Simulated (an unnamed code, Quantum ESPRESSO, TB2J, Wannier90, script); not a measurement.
# free-standing triangular Pt monolayer, spacing 2.74 A: exchange couplings from Wannier functions, part 2 of 2

Aim: the exchange couplings of free-standing triangular Pt monolayer, spacing 2.74 A from a Wannier model by TB2J, checked against a sum over the plane-wave states themselves.

Quantum ESPRESSO, Wannier90 and TB2J, beside the unnamed code; PBE, plane waves, collinear spins.

So far. Step 2 (Collinear state): The run ends ferromagnetic, in the typed pattern.

## Step 7: Couplings by TB2J, mesh 9×9×1

TB2J builds Green's functions from the two spin models and rotates the on-site exchange splitting of each magnetic atom.

On the command line:

```
OMP_NUM_THREADS=1 wann2J.py --posfile POSCAR --efermi -1.7917 --kmesh 9 9 1 --elements Pt --prefix_up w_up --prefix_down w_dn --emin -7.9 --nz 60 --rcut 8 --np 1 --output_path TB2J_results > tb2j.out
```

Numbers of over 12 decimals in the logs are rounded to 6 here.

What it wrote:

```text
TB2J version 0.9.22
Copyright (C) 2018-2026  TB2J group.
This software is distributed with the 2-Clause BSD License, without any warranty. For more details, see the LICENSE file delivered with this software.
Reading atomic structure from file ./POSCAR.
Reading Wannier90 hamiltonian: spin up.
Reading Wannier90 hamiltonian: spin down.
Starting to calculate exchange.
Using CPU for calculation.
starting to prepare eigenvalues and eigenvectors for 81 k-points...
Finished preparing eigenvalues and eigenvectors.
starting to prepare eigenvalues and eigenvectors for 81 k-points...
Finished preparing eigenvalues and eigenvectors.
A gap is found at -7.221428, set emin to it.
Green's function Calculation started.
All calculation finished. The results are in TB2J_results directory.
```

exchange.out, its first lines:

```text
==========================================================================================
Information:
Exchange parameters generated by TB2J 0.9.22
 Input from collinear Wannier90 data.
 Tight binding data from ./.
 Prefix of wannier function files:w_up and w_dn.
Warning: Please check if the noise level of Wannier function Hamiltonian to make sure it is much smaller than the exchange values.

Wannier90 WS interpolation: global ndegen Wigner-Seitz weights (scheme 1).

==========================================================================================
Cell (Angstrom):
2.74000000  0.00000000  0.00000000
-1.37000000  2.37291000  0.00000000
0.00000000  0.00000000  14.00000000

==========================================================================================
Atoms:
(Note: charge and magmoms only count the wannier functions.)
Atom number        x             y             z       w_charge  w_magmom
Pt1             0.00000000    0.00000000    7.00000000   10.0038    0.3541
Total                                                    10.0038    0.3541

==========================================================================================
Orbitals used in decomposition:
The name of the orbitals for the decomposition:
Pt1 : ['orb_1', 'orb_2', 'orb_3', 'orb_4', 'orb_5', 'orb_6', 'orb_7', 'orb_8', 'orb_9']

==========================================================================================
Exchange:
    i      j          R        J_iso(meV)          vector          distance(A)
----------------------------------------------------------------------------------------
   Pt1   Pt1   ( -1,   0,   0)  0.7896   (-2.740,  0.000,  0.000)  2.740
J_iso:  0.7896
Combined J tensor (meV) [J = Jiso*I + DMI_antisymmetric + Jani_symmetric]:
[[0.79 0.   0.  ]
 [0.   0.79 0.  ]
 [0.   0.   0.79]]
----------------------------------------------------------------------------------------
   Pt1   Pt1   (  1,   0,   0)  0.7896   ( 2.740,  0.000,  0.000)  2.740
J_iso:  0.7896
Combined J tensor (meV) [J = Jiso*I + DMI_antisymmetric + Jani_symmetric]:
[[0.79 0.   0.  ]
 [0.   0.79 0.  ]
 [0.   0.   0.79]]
----------------------------------------------------------------------------------------
   Pt1   Pt1   ( -1,  -1,   0)  0.7891   (-1.370, -2.373,  0.000)  2.740
J_iso:  0.7891
Combined J tensor (meV) [J = Jiso*I + DMI_antisymmetric + Jani_symmetric]:
[[0.789 0.    0.   ]
 [0.    0.789 0.   ]
 [0.    0.    0.789]]
----------------------------------------------------------------------------------------
   Pt1   Pt1   (  0,  -1,   0)  0.7891   ( 1.370, -2.373,  0.000)  2.740
J_iso:  0.7891
Combined J tensor (meV) [J = Jiso*I + DMI_antisymmetric + Jani_symmetric]:
[[0.789 0.    0.   ]
 [0.    0.789 0.   ]
 [0.    0.    0.789]]
----------------------------------------------------------------------------------------
```

## Step 8: The force theorem without a model

input.yaml reads:

```yaml
crystal:
  lattice:
    - [2.74, 0.0, 0.0]
    - [-1.37, 2.37291, 0.0]
    - [0.0, 0.0, 14.0]
  atoms:
    - { symbol: Pt, position: [0.0, 0.0, 0.5], spin: 0.6 }
magnetization:
  spin_polarized: true
kpoints:
  mp_grid: { grid: [9, 9, 1] }
scf:
  occupations: { method: fermi_dirac, width: 0.1 }
  max_iter: 120
hamiltonian:
  xc: pbe
output:
  eigenstates:
    nscf_kmesh: { grid: [11, 11, 1] }
    top_band: c27
    exchange_couplings: { magnetic: [{ species: Pt }], moments: rigid }
```

On the command line:

```
dft run input.yaml --threads 2 --pin off --max-ram 5120MiB --backend cpu --events-out ev --progress --plain --runs-dir out
```

What it wrote:

```text
Engine: dft, aarch64-unknown-linux-gnu
Pseudopotentials: kind: paw
Pseudopotential: Pt, paw, valence charge 18, recommended cutoff 420 eV (normal), Pt.paw
Functional definition: PBE
  parameter kappa = 0.804
  parameter beta = 0.066725
  exchange = pbe_x(kappa = kappa, mu = beta*pi^2/3)
  correlation = pbe_c(beta = beta)
Crystal: 1 atoms, lattice volume = 91.025 Å³
Basis set: ecut = 420 eV, 1793 PW (Γ)
[...]
k-point 2 ↑: bands = [... 5 lower, -4.5854, -3.3966, -2.9887, -2.8966, -1.7717, 2.9135, 5.7378, 6.9282, ... 1 higher]
  k-point 11 ↓: bands = [... 5 lower, -4.4057, -3.8181, -3.8181, -2.0918, 4.7227, 7.0844, 7.0844, 9.3808, ... 1 higher]
Error: eigenstates: the calculation of exchange couplings failed: output.eigenstates.exchange_couplings.magnetic names atoms without a moment: [0], counted from 0. Name the atoms whose moments the couplings are to be between. The table of eigenstates is unaffected
[key lines of the parts left out:]
SCF converged after 12 iterations
Magnetization: -0.0000 μB (9.0000 up, 9.0000 down)
Free energy (F): -12522.011947 eV
Fermi energy:    -1.770678 eV
```

Elapsed: 4.5 s, on 2 threads; peak memory 0.33 GiB.

The run ended with an error.

The program's message: “Error: eigenstates: the calculation of exchange couplings failed: output.eigenstates.exchange_couplings.magnetic names atoms without a moment: [0], counted from 0. Name the atoms whose moments the cou …”

## Step 9: What came out

- check of the couplings: not completed

What this shows: The reference run failed, so the TB2J couplings stand unchecked.

[Logs and program files are shortened in this print: banners, set-up blocks, solver, clock and traceback lines can be left out without a mark of their own.]

[Logs are printed without paths, hosts, clocks, repeated set-up lines and the standing remarks that a program may print on its own settings, such as how far it seeks lower states.]

[Hosts, paths, dates, database ids (printed as entryN), source tags and the programs' standing remarks are cut or masked in the printed files.]

[Where a cell is said to come from a database of computed structures, the database is the Materials Project.]

[Lattice constants of own cells that a recipe calls measured were typed without a cited source.]

[This study's Quantum ESPRESSO runs used version 7.5.]
